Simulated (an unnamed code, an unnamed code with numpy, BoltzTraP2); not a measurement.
# Strain and the band edges of NaAgBr2 (invented, alpha-NaFeO2 type), part 2 of 2

Aim: how do the band edges of NaAgBr2 (invented, alpha-NaFeO2 type) move and split under small strains? The cell was relaxed beforehand at this level; its volume lies 13.6 % under that of the starting entry.

unnamed code; DFT PBEsol, scalar-relativistic, plane waves, PAW.

So far. Step 5 (Strained cell: uniform, -0.5 %): The pressure is 0.51 GPa.

## 8. Strained cell: along z, +0.5 %

A stretch along z gives the potentials and stresses for that axis.

The cell differs from the one that the last finished run ended in (a 6.981 → 7.015 Å, b 6.981 → 7.015 Å, c 6.984 → 7.015 Å).

The input, input.yaml:

```yaml
crystal:
  lattice:
    - [2.0719596399, 1.1962464559, 6.594457512]
    - [-2.0719596399, 1.1962464559, 6.594457512]
    - [0.0, -2.3924929117, 6.594457512]
  atoms:
    - { symbol: Na, position: [1.0, 0.0, 0.0] }
    - { symbol: Ag, position: [0.5, 0.5, 0.5] }
    - { symbol: Br, position: [0.2453352036, 0.2453352036, 0.2453352036] }
    - { symbol: Br, position: [0.7546647964, 0.7546647964, 0.7546647964] }
kpoints:
  mp_grid: { grid: [6, 6, 6] }
hamiltonian:
  xc: pbesol
scf:
  occupations: { method: gaussian, width: 0.01 }
  n_extra_bands: 8
output:
  forces: true
  stress: true
  eigenvalues: true
  eigenstates: { kpoints: [[0.0, 0.0, 0.0], [0.5, 0.5, 0.5]] }
  write_potential: true
  volumetric_format: npy
relax:
  adjacent_minimum: "off"
  f_tol: 0.002
  max_steps: 30
```

Command:

```
> dft run input.yaml --threads 2 --pin off --max-ram 5120MiB --backend cpu --events-out ev --progress --plain --runs-dir out
```

Numbers of over 12 decimals in the logs are rounded to 6 here.

The program printed:

```text
[...]
Crystal: 4 atoms, lattice volume = 98.069 Å³
Basis set: ecut = 420 eV, 1889 PW (Γ), FFT grids on a1−a2, a2, −a2+a3, exchange–correlation on 60×96×60 points (8 copies of the dense FFT grid, shifted against one another)
Bands: 29, of which v1, the nominal top of the filled ones, is band 21 counted from 1 (20 counted from 0)
Symmetry: 12 space group operations
[...]
--- Relaxed structure (3 steps of the walk, 3 accepted, 0 SCFs on fresh bases) ---
  F+E_penalty+E_count = -14474.67327236 eV   max|allowed force component| = 6.000e-6 eV/Å
  atoms:
    - { symbol: Na, position: [1.0, -5.551115123125783e-17, 0.0] }
    - { symbol: Ag, position: [0.500000, 0.500000, 0.500000] }
    - { symbol: Br, position: [0.245238, 0.245238, 0.245238] }
    - { symbol: Br, position: [0.754762, 0.754762, 0.754762] }
[key lines of the parts left out:]
SCF converged after 3 iterations
Free energy (F): -14474.673272 eV
Fermi energy:    6.112817 eV
P = ⅓ Tr σ = -0.1479 GPa (-1.479 kbar)
```

Wall time 5.4 s (2 threads of Intel Xeon Platinum 8488C (Sapphire Rapids), shared host); peak memory 0.47 GiB; 10 s of CPU time.

From the run's Fermi level; bands 1 to 21 are filled. Levels at the listed points:

```csv
k1,k2,k3,band 19 (eV),band 20 (eV),band 21 (eV),band 22 (eV),band 23 (eV),band 24 (eV)
0,0,0,-2.153,-1.101,-1.101,0.9949,3.396,6.513
0.5,0.5,0.5,-2.435,-0.9949,-0.9949,2.511,3.178,6.233
```

## 9. Strained cell: along z, -0.5 %

The opposite sign, so that central differences cancel the even orders.

The cell differs from the one that the last finished run ended in (a 7.015 → 6.953 Å, b 7.015 → 6.953 Å, c 7.015 → 6.953 Å, α 34.4 → 34.7°, β 34.4 → 34.7°, γ 34.4 → 34.7°).

input.yaml, as its differences from that of step 8:

```diff
@@ -2,5 +2,5 @@
   lattice:
-    - [2.0719596399, 1.1962464559, 6.594457512]
-    - [-2.0719596399, 1.1962464559, 6.594457512]
-    - [0.0, -2.3924929117, 6.594457512]
+    - [2.0719596399, 1.1962464559, 6.5288410194]
+    - [-2.0719596399, 1.1962464559, 6.5288410194]
+    - [0.0, -2.3924929117, 6.5288410194]
   atoms:
```

The program printed:

```text
[...]
Crystal: 4 atoms, lattice volume = 97.093 Å³
Basis set: ecut = 420 eV, 1881 PW (Γ), FFT grids on a1−a2, a2, −a2+a3, exchange–correlation on 60×96×60 points (8 copies of the dense FFT grid, shifted against one another)
Bands: 29, of which v1, the nominal top of the filled ones, is band 21 counted from 1 (20 counted from 0)
Symmetry: 12 space group operations
[...]
--- Relaxed structure (3 steps of the walk, 3 accepted, 0 SCFs on fresh bases) ---
  F+E_penalty+E_count = -14474.67330430 eV   max|allowed force component| = 5.701e-6 eV/Å
  atoms:
    - { symbol: Na, position: [1.0, 0.0, 0.0] }
    - { symbol: Ag, position: [0.5, 0.5, 0.500000] }
    - { symbol: Br, position: [0.245444, 0.245444, 0.245444] }
    - { symbol: Br, position: [0.754556, 0.754556, 0.754556] }
[key lines of the parts left out:]
SCF converged after 4 iterations
Free energy (F): -14474.673304 eV
Fermi energy:    6.235004 eV
P = ⅓ Tr σ = 0.1607 GPa (1.607 kbar)
```

Wall time 5.3 s (2 threads); peak memory 0.46 GiB.

From the run's Fermi level; bands 1 to 21 are filled. Levels at the listed points:

```csv
k1,k2,k3,band 19 (eV),band 20 (eV),band 21 (eV),band 22 (eV),band 23 (eV),band 24 (eV)
0,0,0,-2.139,-1.116,-1.116,1.003,3.36,6.456
0.5,0.5,0.5,-2.476,-1.003,-1.003,2.534,3.186,6.313
```

## 10. Deformation potentials

Levels of different cells share no zero. Differences between bands need none; single edges are taken against a deep semicore band.

This step: DFT PBEsol, scalar-relativistic, plane waves, PAW (unnamed code with numpy post-processing).

Numbers from this step:

| Property | Result |
| --- | --- |
| modulus for uniform scaling (Voigt) | 32.7 GPa |
| conduction volume potential | -3.437 eV, from the deepest semicore band |
| valence volume potential | -1.8 eV, from the deepest semicore band |
| longitudinal constants | 48.6, 48.6, 40.8 GPa, along x, y and z of the run's Cartesian frame, ions relaxed |
| effective acoustic potentials | 3.47, 2.06 eV, electrons and holes, as the scattering model takes them: the volume part, with a shear part where a uniaxial potential or b and d were obtained; below cubic symmetry the r.m.s. over the strain directions that were run, each counted once |
| bulk modulus | 32.4 GPa |
| volume deformation potential of the gap | -1.638 eV, dE_gap/dlnV |
| pressure coefficient of the gap | 50.5 meV/GPa |

Central differences at +-0.005; hydro per unit volume strain; mean over a degenerate set; potential at the nuclei: smooth potential under a Gaussian of 0.2 Å, mean over atoms; neither reference gives absolute potentials. Deformation, by row:

```csv
strain,band,point,kx (Å⁻¹),ky (Å⁻¹),kz (Å⁻¹),"dE/d(strain), from the electrostatic potential at the nuclei (eV)",the same from the deepest semicore band (eV),lowest branch less the mean (eV),highest branch less the mean (eV)
hydro,conduction,Γ,0,0,0,-,-3.437,-,-
hydro,valence,T,0,0,-0.479,-,-1.8,0,0
xx,conduction,Γ,0,0,0,-,-3.354,-,-
xx,valence,T,0,0,-0.479,-,-1.69,-1.36,1.36
zz,conduction,Γ,0,0,0,-,-3.583,-,-
zz,valence,T,0,0,-0.479,-,-1.951,0,0
```

One per cent more volume, by uniform scaling, moves the gap of 2.00 eV by -16 meV.

## 11. Results

```json
{
 "modulus for uniform scaling (Voigt)": "32.7 GPa",
 "conduction volume potential": "-3.437 eV, from the deepest semicore band",
 "valence volume potential": "-1.8 eV, from the deepest semicore band",
 "longitudinal constants": "48.6, 48.6, 40.8 GPa, along x, y and z of the run's Cartesian frame, ions relaxed",
 "effective acoustic potentials": "3.47, 2.06 eV, electrons and holes, as the scattering model takes them: the volume part, with a shear part where a uniaxial potential or b and d were obtained; below cubic symmetry the r.m.s. over the strain directions that were run, each counted once",
 "bulk modulus": "32.4 GPa",
 "volume deformation potential of the gap": "-1.638 eV, dE_gap/dlnV",
 "pressure coefficient of the gap": "50.5 meV/GPa"
}
```

The gap changes by -1.64 eV per unit of uniform volume strain, and by 50 meV per GPa of hydrostatic pressure. Uniform shrinking of the cell opens the gap. Differences between bands need no reference. Shifts of a single edge depend on the reference, and the one used here is not absolute. Spin–orbit coupling is left out, which can shift and split bands of the heavier elements. The structure was built on a prototype and is not known to exist; its stability against other structures was not tested.

[Launcher and loader lines and one remark on files are left out of these logs.]

[Logs are printed without paths, hosts, clocks, repeated set-up lines and the standing remarks that a program may print on its own settings, such as how far it seeks lower states.]

[Hosts, paths, dates, database ids (printed as entryN), source tags and the programs' standing remarks are cut or masked in the printed files.]
